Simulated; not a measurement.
**Band gap of MoSi2N4/MoSi2N4 (MoSi2N4 type bilayer) from density functionals to GW**

What gap does each level of theory give for MoSi2N4/MoSi2N4 (MoSi2N4 type bilayer), and in what time?

Method: density functionals, hybrids and G0W0, plane waves, PAW.

## Step 1: Starting point

The cell holds 14 atoms: 2 Mo, 8 N and 4 Si. Its edges and angles: a = 2.893 Å, b = 2.893 Å, c = 57.900 Å, α = 90.0°, β = 90.0°, γ = 120.0°. Regions: layer 1 (MoSi2N4), 7 atoms (1 Mo, 4 N and 2 Si); layer 2 (MoSi2N4), 7 atoms (1 Mo, 4 N and 2 Si). Vacuum lies along c.

Coordinates:

```xyz
14
Lattice="2.8930 0.0000 0.0000 -1.4465 2.5054 0.0000 0.0000 0.0000 57.9000" Properties=species:S:1:pos:R:3
Mo    0.0000    0.0000   23.7668
N     0.0000    1.6703   25.0100
N     0.0000    1.6703   22.5232
Si    0.0000    1.6703   26.7491
Si    0.0000    1.6703   20.7835
N     1.4465    0.8351   27.2583
N     1.4465    0.8351   20.2724
Mo    0.0000    0.0000   34.1332
N     0.0000    1.6703   35.3768
N     0.0000    1.6703   32.8900
Si    0.0000    1.6703   37.1165
Si    0.0000    1.6703   31.1509
N     1.4465    0.8351   37.6276
N     1.4465    0.8351   30.6417
```

The structure was relaxed with PBE-D3(BJ). At the settings of the band run the largest force is still 0.13 eV/Å. The runs that relaxed it are not among those shown. The Coulomb interaction is cut off across the vacuum.

The logs state that the PAW files were generated under PBE.

## Step 2: PBE on the 9×9×1 mesh

Levels along a band path and on the mesh show where this functional puts the band edges.

This step: DFT, PBE, plane waves, PAW; PAW set soft_1.

input.yaml

```yaml
crystal:
  lattice:
    - [2.8930144177, 0.0, 0.0]
    - [-1.4465072088, 2.5054239792, 0.0]
    - [0.0, 0.0, 57.9]
  atoms:
    - { symbol: Mo, position: [0.0, 0.0, 0.4104804936] }
    - { symbol: "N", position: [0.3333333333, 0.6666666667, 0.4319520247] }
    - { symbol: "N", position: [0.3333333333, 0.6666666667, 0.3890019749] }
    - { symbol: Si, position: [0.3333333333, 0.6666666667, 0.4619885964] }
    - { symbol: Si, position: [0.3333333333, 0.6666666667, 0.3589549054] }
    - { symbol: "N", position: [0.6666666667, 0.3333333333, 0.4707827309] }
    - { symbol: "N", position: [0.6666666667, 0.3333333333, 0.3501284131] }
    - { symbol: Mo, position: [0.0, 0.0, 0.5895195064] }
    - { symbol: "N", position: [0.3333333333, 0.6666666667, 0.6109980251] }
    - { symbol: "N", position: [0.3333333333, 0.6666666667, 0.5680479753] }
    - { symbol: Si, position: [0.3333333333, 0.6666666667, 0.6410450946] }
    - { symbol: Si, position: [0.3333333333, 0.6666666667, 0.5380114036] }
    - { symbol: "N", position: [0.6666666667, 0.3333333333, 0.6498715869] }
    - { symbol: "N", position: [0.6666666667, 0.3333333333, 0.5292172691] }
  periodic: [true, true, false]
kpoints:
  mp_grid: { grid: [9, 9, 1] }
  band_path:
    path:
      - [0, 0, 0]
      - [0.5, 0, 0]
      - [0.3333333333333, 0.3333333333333, 0]
      - [0, 0, 0]
    npoints: 10
hamiltonian:
  xc: pbe
  pseudopotentials: { kind: paw, paw: { folder: soft_1 } }
scf:
  occupations: { method: fermi_dirac, width: 0.02 }
  n_extra_bands: 8
output:
  eigenvalues: true
  forces: true
  stress: true
  write_density: true
  write_potential: true
  elf: true
  volumetric_format: npy
```

On the command line:

```bash
dft run input.yaml --threads 8 --pin off --max-ram 17510MiB --backend cpu --events-out ev --progress --plain --runs-dir out
```

Numbers of over 12 decimals in the logs are rounded to 6 here.

Log:

```text
scf.n_extra_bands = 8 over 42 filled bands (N_el = 84.0): the run solves 50 bands
Engine: dft, aarch64-unknown-linux-gnu
Pseudopotentials: kind: paw
Pseudopotential: Mo, paw, valence charge 14, recommended cutoff 420 eV (normal), soft_1/Mo.paw
Pseudopotential: N, paw, valence charge 5, recommended cutoff 420 eV (normal), soft_1/N.paw
Pseudopotential: Si, paw, valence charge 4, recommended cutoff 420 eV (normal), soft_1/Si.paw
Functional definition: PBE
  parameter kappa = 0.804
  parameter beta = 0.066725
  exchange = pbe_x(kappa = kappa, mu = beta*pi^2/3)
  correlation = pbe_c(beta = beta)
Crystal: 14 atoms, lattice volume = 419.672 Å³
Basis set: ecut = 420 eV, 8173 PW (Γ), exchange–correlation on 40×40×800 points (8 copies of the dense FFT grid, shifted against one another)
Bands: 50, of which v1, the nominal top of the filled ones, is band 42 counted from 1 (41 counted from 0)
Symmetry: 12 space group operations
Space group: P-6m2 (ITA 187), of the structure as read, at distance tolerance 7.5e-5 Å
k-points: 12 of 81 (time reversal used)
Non-local potential: Mo, projectors of the file, l = 0: 3, l = 1: 2, l = 2: 2, l = 3: 1
Non-local potential: N, projectors of the file, l = 0: 2, l = 1: 2, l = 2: 1
Non-local potential: Si, projectors of the file, l = 0: 2, l = 1: 2, l = 2: 1
PAW form: soft (Blöchl's): semilocal exchange-correlation on the pseudo side does not see the compensation charge
PAW one-centre angular grid: Mo, 590 points (default); XC on 64 Gauss nodes
PAW one-centre angular grid: N, 110 points (default); XC on 64 Gauss nodes
PAW one-centre angular grid: Si, 110 points (default); XC on 64 Gauss nodes
Initial density: superposition of atomic densities (neutral atoms: chi_scale 0, normalization atom)
Initial wavefunctions: pseudopotential atomic-orbital guess
Functional: x = pbe(κ = 0.804, μ = 0.219515), c = pbe(β = 0.066725)
SCF iter   1: F=—  HF=-15559.698977 eV  |F-HF|=—  |Δ(HF+E_count)|=         —  Δρ=1.21e-1  dr2=7.33e1  ethr=3.10e-3  ⟨swp⟩=14.4  Hψ=4712  notcnv=0
preconditioner: auto → Resta (q_TF=auto, 2.087 Å⁻¹)  ε∞=2.3  [insulator: Δε(μ)=1.972 eV  Ē_g=12.977 eV  σ=0.020 eV  W_gap=1.00  n_scr=38 (ndim 8)  ℏωp=14.9 eV  f_vac=0.638  D(μ)=0.00/eV (n_scr^D=0)  ε∞_Penn≈2.3  vacuum switching on, ρ_ref=1.2e-2 e/Å³]
SCF iter   2: F=—  HF=-15544.305304 eV  |F-HF|=—  |Δ(HF+E_count)|=    1.54e1  Δρ=6.80e-2  dr2=2.86e1  ethr=3.10e-3  ⟨swp⟩=6.8  Hψ=2423  notcnv=0  defer=22
SCF iter   3: F=—  HF=-15540.632347 eV  |F-HF|=—  |Δ(HF+E_count)|=    3.67e0  Δρ=2.52e-2  dr2=2.73e0  ethr=3.10e-3  ⟨swp⟩=5.2  Hψ=1811  notcnv=0  defer=27
SCF iter   4: F=—  HF=-15540.159769 eV  |F-HF|=—  |Δ(HF+E_count)|=   4.73e-1  Δρ=1.09e-2  dr2=3.02e-1  ethr=3.10e-3  ⟨swp⟩=3.1  Hψ=905  notcnv=0  defer=30
SCF iter   5: F=—  HF=-15540.209492 eV  |F-HF|=—  |Δ(HF+E_count)|=   4.97e-2  Δρ=4.92e-3  dr2=1.39e-1  ethr=3.59e-4  ⟨swp⟩=3.5  Hψ=1300  notcnv=0  defer=30
SCF iter   6: F=—  HF=-15540.185149 eV  |F-HF|=—  |Δ(HF+E_count)|=   2.43e-2  Δρ=1.77e-3  dr2=1.56e-2  ethr=1.65e-4  ⟨swp⟩=3.8  Hψ=1159  notcnv=0  defer=30
SCF iter   7: F=—  HF=-15540.186223 eV  |F-HF|=—  |Δ(HF+E_count)|=   1.07e-3  Δρ=7.07e-4  dr2=8.21e-3  ethr=1.86e-5  ⟨swp⟩=3.2  Hψ=1625  notcnv=0  defer=30
SCF iter   8: F=—  HF=-15540.185346 eV  |F-HF|=—  |Δ(HF+E_count)|=   8.77e-4  Δρ=4.07e-4  dr2=5.52e-4  ethr=9.78e-6  ⟨swp⟩=3.6  Hψ=886  notcnv=0  defer=30
SCF iter   9: F=—  HF=-15540.185286 eV  |F-HF|=—  |Δ(HF+E_count)|=   6.00e-5  Δρ=1.30e-4  dr2=9.98e-5  ethr=6.57e-7  ⟨swp⟩=3.2  Hψ=1319  notcnv=0  defer=30
SCF iter  10: F=—  HF=-15540.185093 eV  |F-HF|=—  |Δ(HF+E_count)|=   1.93e-4  Δρ=7.37e-5  dr2=2.27e-5  ethr=1.19e-7  ⟨swp⟩=3.4  Hψ=1470  notcnv=0  defer=30
SCF iter  11: F=—  HF=-15540.185089 eV  |F-HF|=—  |Δ(HF+E_count)|=   4.11e-6  Δρ=2.48e-5  dr2=3.51e-6  ethr=2.70e-8  ⟨swp⟩=2.9  Hψ=1253  notcnv=0  defer=30
SCF iter  12: F=—  HF=-15540.185089 eV  |F-HF|=—  |Δ(HF+E_count)|=   4.41e-7  Δρ=8.39e-6  dr2=2.86e-7  ethr=4.18e-9  ⟨swp⟩=3.2  Hψ=1192  notcnv=0  defer=30
SCF iter  13: F=-15540.185089 eV  HF=-15540.185089 eV  |F-HF|=2.85e-8  |Δ(HF+E_count)|=   1.03e-8  Δρ=2.83e-6  dr2=3.62e-8  ethr=1.19e-10  ⟨swp⟩=31.7  Hψ=8446  notcnv=0
SCF 1 converged in 13 iterations: F = -15540.185089 eV  dr2 = 3.62e-8
[...]
NSCF: frozen V_eff on 31 k-points
WARN: The output density's exchange-correlation potential varies sharply where the density is thin. Do not read a vacuum level from v_tot or v_xc, or from such a field of the output density. On a cell that repeats whose density bears no net charge and no dipole along the vacuum's axis use v_es (v_loc + v_h of the components); under efield.dipole_correction with no amplitude use v_es + v_field, which holds any externa [...]
SCF converged after 13 iterations
Free energy (F): -15540.185089 eV
Harris-Foulkes:  -15540.185089 eV  (|F-HF|=2.85e-8)
Internal energy: -15540.185089 eV  (E = F + TS)
E sigma→0 (E₀):  -15540.185089 eV
Fermi energy:    -4.485355 eV
--- Per-component energies (eV) ---
  E_band       = -1629.426172
  E_kinetic    = 2075.197573
  E_local      = -706937.336428  (includes V_loc(G=0)·N_el)
  E_nonlocal   = 656.476741
  E_hartree    = 352155.331714
  E_xc         = -1064.053951
  E_vxc        = -1246.990342  (∫ρ·V_xc dr)
  E_paw        = -9494.508605  (= ΣΔE_a)
  E_vpaw       = -487.474497  (= ΣTr[D̂ρ^β])
  E_aug_tail   = 0.007266  (compensation charges beyond the density's cutoff)
  E_ewald      = 347068.700602
  E_smearing   = -0.000000  (= −TS)
  E_closure    = 0.000000  (closes the sum)
  Σ components = -15540.185089   (vs F -15540.185089, Δ=0.00e0)
--- Forces (eV/Å), atoms counted from 1 ---
  atom   1  Mo    -0.00000000     0.00000000    -0.01101996
  atom   2  N      0.00000000     0.00000000     0.00348060
  atom   3  N      0.00000000     0.00000000    -0.00873308
  atom   4  Si     0.00000000     0.00000000     0.05051505
  atom   5  Si     0.00000000     0.00000000    -0.13406792
  atom   6  N     -0.00000000    -0.00000000     0.02657202
  atom   7  N     -0.00000000    -0.00000000    -0.06798545
  atom   8  Mo     0.00000000     0.00000000     0.01101996
  atom   9  N      0.00000000     0.00000000     0.00873308
  atom  10  N      0.00000000     0.00000000    -0.00348060
  atom  11  Si     0.00000000     0.00000000     0.13406792
  atom  12  Si     0.00000000     0.00000000    -0.05051505
  atom  13  N      0.00000000    -0.00000000     0.06798545
  atom  14  N     -0.00000000    -0.00000000    -0.02657202
  max |Σ_I F_I| component: 1.48e-15 eV/Å
--- 2D stress c σ (N/m, compression-positive) ---
        8.848320       0.000000       0.000000
        0.000000       8.848320       0.000000
        0.000000       0.000000       0.000000
  P = ½ c Tr σ = 8.8483 N/m
--- Band table (eV; the first three rows and the last of 12) ---
  k-point 0: bands = [... 38 lower, -7.8418, -7.5477, -5.4103, -5.3479, -2.5637, -2.5637, -2.5635, -2.5635, ... 4 higher]
  k-point 1: bands = [... 38 lower, -7.5775, -7.4201, -5.6465, -5.6189, -2.7592, -2.6997, -2.6048, -2.6045, ... 4 higher]
  k-point 2: bands = [... 38 lower, -7.7138, -7.5298, -6.3495, -6.3406, -2.6737, -2.6556, -2.6551, -2.6080, ... 4 higher]
  k-point 11: bands = [... 38 lower, -7.6624, -7.4934, -5.7115, -5.6882, -3.5959, -3.5959, -1.3030, -1.2687, ... 4 higher]
```

Elapsed: 11 s, on 8 threads of Arm Neoverse V2, shared host; peak memory 1.5 GiB; 87 s of CPU time.

In the SCF lines HF is the Harris–Foulkes energy and dr2 the Hartree energy of the density residual, in eV; the loop may stop once dr2 is under the threshold and the program's other checks hold. Hψ counts applications of the Hamiltonian.

Numbers from this step:

```
filled bands                    : 42
gap                             : 1.752 eV
valence top at                  : Γ
conduction bottom at            : K
least direct gap                : 2.092 eV
cell height                     : 57.9 Å
thickness between outer atoms   : 17.36 Å
ionisation potential (top face) : 5.348 eV
electron affinity (top face)    : 3.596 eV
```

Over mesh and path the gap is 1.752 eV, from k = Γ to k = (0.333, 0.333, 0.000). The least direct gap found is 2.092 eV, at k = (0.333, 0.333, 0.000). The program's warnings for this run: xc potential rough in thin density.

## Step 3: PBE+SOC on the 9×9×1 mesh

This run has two-component orbitals with spin-orbit coupling.

This step: DFT, PBE with spin-orbit coupling, plane waves, PAW; PAW set soft_1.

input.yaml: that of step 2 with these lines changed.

```diff
@@ -24,14 +24,13 @@
   band_path:
-    path:
-      - [0, 0, 0]
-      - [0.5, 0, 0]
-      - [0.3333333333333, 0.3333333333333, 0]
-      - [0, 0, 0]
-    npoints: 10
+    path: [[0.0, 0.0, 0.0], [0.5, 0.0, 0.0], [0.3333333333, 0.3333333333, 0.0]]
+    npoints: 1
 hamiltonian:
   xc: pbe
-  pseudopotentials: { kind: paw, paw: { folder: soft_1 } }
+  pseudopotentials: { kind: paw_fr, paw: { folder: soft_1 } }
 scf:
-  occupations: { method: fermi_dirac, width: 0.02 }
-  n_extra_bands: 8
+  occupations: { method: fixed }
+  n_extra_bands: 16
+magnetization:
+  noncollinear: true
+  spin_orbit: true
 output:
@@ -40,5 +39 @@
   stress: true
-  write_density: true
-  write_potential: true
-  elf: true
-  volumetric_format: npy
```

Log:

```text
[...]
non-collinear run that drives no moment, with spin-orbit: no starting moment large enough to seed its density (crystal.atoms[].spin), no starting occupations that ask for one, no magnetisation constraint and no magnetic field, so the semilocal B_xc is pinned to zero
Crystal: 14 atoms, lattice volume = 419.672 Å³
Basis set: ecut = 420 eV, 8173 PW (Γ), exchange–correlation on 40×40×800 points (8 copies of the dense FFT grid, shifted against one another)
Bands: 100, of which v1, the nominal top of the filled ones, is band 84 counted from 1 (83 counted from 0)
Symmetry: 12 space group operations + 12 with time reversal
[...]
k-points: 12 of 81 (time reversal used)
Projection manifold: j_resolved (fully-relativistic pseudo-atomic orbitals)
[...]
atom  10  N      0.00000000     0.00000000    -0.00339445
  atom  11  Si     0.00000000     0.00000000     0.13390202
  atom  12  Si     0.00000000     0.00000000    -0.05026063
  atom  13  N     -0.00000000    -0.00000000     0.06787447
  atom  14  N      0.00000000    -0.00000000    -0.02652834
  max |Σ_I F_I| component: 1.45e-15 eV/Å
--- 2D stress c σ (N/m, compression-positive) ---
        8.837854       0.000000       0.000000
        0.000000       8.837854       0.000000
        0.000000       0.000000       0.000000
  P = ½ c Tr σ = 8.8379 N/m
--- Band table (eV; the first three rows and the last of 12) ---
  k-point 0: bands = [... 80 lower, -5.4101, -5.4101, -5.3478, -5.3478, -2.6129, -2.6129, -2.6126, -2.6126, ... 12 higher]
  k-point 1: bands = [... 80 lower, -5.6462, -5.6462, -5.6186, -5.6186, -2.7735, -2.7735, -2.7203, -2.7203, ... 12 higher]
  k-point 2: bands = [... 80 lower, -6.3486, -6.3486, -6.3397, -6.3397, -2.7116, -2.7116, -2.6833, -2.6833, ... 12 higher]
  k-point 11: bands = [... 80 lower, -5.7761, -5.7515, -5.6458, -5.6235, -3.5985, -3.5985, -3.5957, -3.5957, ... 12 higher]
[key lines of the parts left out:]
SCF converged after 11 iterations
Magnetization: |M| = 0.0000 μB,  M = (+0.0000, +0.0000, +0.0000) μB
Free energy (F): -15542.534401 eV
Fermi energy:    -5.347760 eV
```

The job ended after 53 s (8 threads; peak memory 6.1 GiB; 6.8 min of CPU time).

Numbers from this step:

* gap: 1.749 eV
* valence top at: Γ
* conduction bottom at: K
* least direct gap: 2.025 eV
* cell height: 57.9 Å
* thickness between outer atoms: 17.36 Å
* ionisation potential (top face): 5.348 eV
* electron affinity (top face): 3.598 eV

Over mesh and listed points the gap is 1.749 eV, from k = Γ to k = (0.333, 0.333, 0.000). The least direct gap found is 2.025 eV, at k = (0.333, 0.333, 0.000). PBE+SOC against PBE: 1.749 − 1.752 = −0.003 eV, with the same mesh, set of files (read in its fully relativistic form for the spin-orbit run) and cutoff, and both edges at the same k points. The spin-orbit run sees mesh and listed points alone, so its gap is an upper bound: the coupling can move an edge off these points, the more so as this crystal has no centre of inversion, and the change over the zone, its sign included where it is small, is not known.

## Step 4: HSE06 on the 6×6×1 mesh

HSE06 mixes in a quarter of exact exchange at short range.

This step: DFT, HSE06, plane waves, PAW; PAW set soft_1.

input.yaml: that of step 3 with these lines changed.

```diff
@@ -22,3 +22,3 @@
 kpoints:
-  mp_grid: { grid: [9, 9, 1] }
+  mp_grid: { grid: [6, 6, 1] }
   band_path:
@@ -27,13 +27,8 @@
 hamiltonian:
-  xc: pbe
-  pseudopotentials: { kind: paw_fr, paw: { folder: soft_1 } }
+  xc: hse06
+  pseudopotentials: { kind: paw, paw: { folder: soft_1 } }
 scf:
   occupations: { method: fixed }
-  n_extra_bands: 16
-magnetization:
-  noncollinear: true
-  spin_orbit: true
+  n_extra_bands: 8
 output:
   eigenvalues: true
-  forces: true
-  stress: true
```

Log:

```text
[...]
davidson cushion auto → on  (no smearing: the cushion is to keep the highest requested band from converging to the state above it; pin scf.eigensolver.cushion to override)
Crystal: 14 atoms, lattice volume = 419.672 Å³
Basis set: ecut = 420 eV, 8173 PW (Γ)
Bands: 50, of which v1, the nominal top of the filled ones, is band 42 counted from 1 (41 counted from 0)
Symmetry: 12 space group operations
[...]
k-points: 7 of 36 (time reversal used)
[...]
k-point 0: bands = [... 38 lower, -8.8001, -8.5011, -6.0038, -5.9451, -2.2616, -2.2616, -2.2613, -2.2613, ... 4 higher]
  k-point 1: bands = [... 38 lower, -8.5778, -8.4239, -6.6521, -6.6402, -2.4719, -2.4011, -2.3577, -2.3573, ... 4 higher]
  k-point 2: bands = [... 38 lower, -8.6136, -8.3903, -7.3716, -7.3392, -2.2538, -2.2531, -2.2413, -2.1888, ... 4 higher]
  k-point 6: bands = [... 38 lower, -8.6568, -8.4712, -6.2406, -6.2207, -3.6303, -3.6303, -0.8501, -0.8133, ... 4 higher]
  the weakly bound empty levels are not read free of the cell's end (exact_exchange)
[key lines of the parts left out:]
Free energy (F): -15545.811624 eV
Fermi energy:    -5.945056 eV
```

Wall time 70 s (8 threads); peak memory 6.9 GiB.

This step gave:

```yaml
gap: 2.315 eV
valence_top_at: Γ
conduction_bottom_at: K
least_direct_gap: 2.590 eV
ionisation_potential_top_face: 5.945 eV
electron_affinity_top_face: 3.630 eV
exact_exchange_fraction: 0.25
```

Over mesh and listed points the gap is 2.315 eV, from k = Γ to k = (0.333, 0.333, 0.000). The least direct gap found is 2.590 eV, at k = (0.333, 0.333, 0.000). HSE06 against PBE: 2.315 − 1.752 = +0.563 eV. The runs also differ in mesh (9×9×1 and 6×6×1), so how much of this comes from the functional alone is not known. The program's warnings for this run: metallic iterate.

(Continued in part 2 of 2.)

[Paths, hosts, dates, memory and timing lines, banners, echoed tables and standing remarks are left out of the program output.]

[Logs are printed without paths, hosts, clocks, repeated set-up lines and the standing remarks that a program may print on its own settings, such as how far it seeks lower states.]

[Runs of the session that timed out or met a known fault of the program may be left out.]

[Cells called generated may have been cut or substituted from an entry of the Crystallography Open Database or the Materials Project.]

[Hosts, paths, dates, database ids (printed as entryN), source tags and the programs' standing remarks are cut or masked in the printed files.]
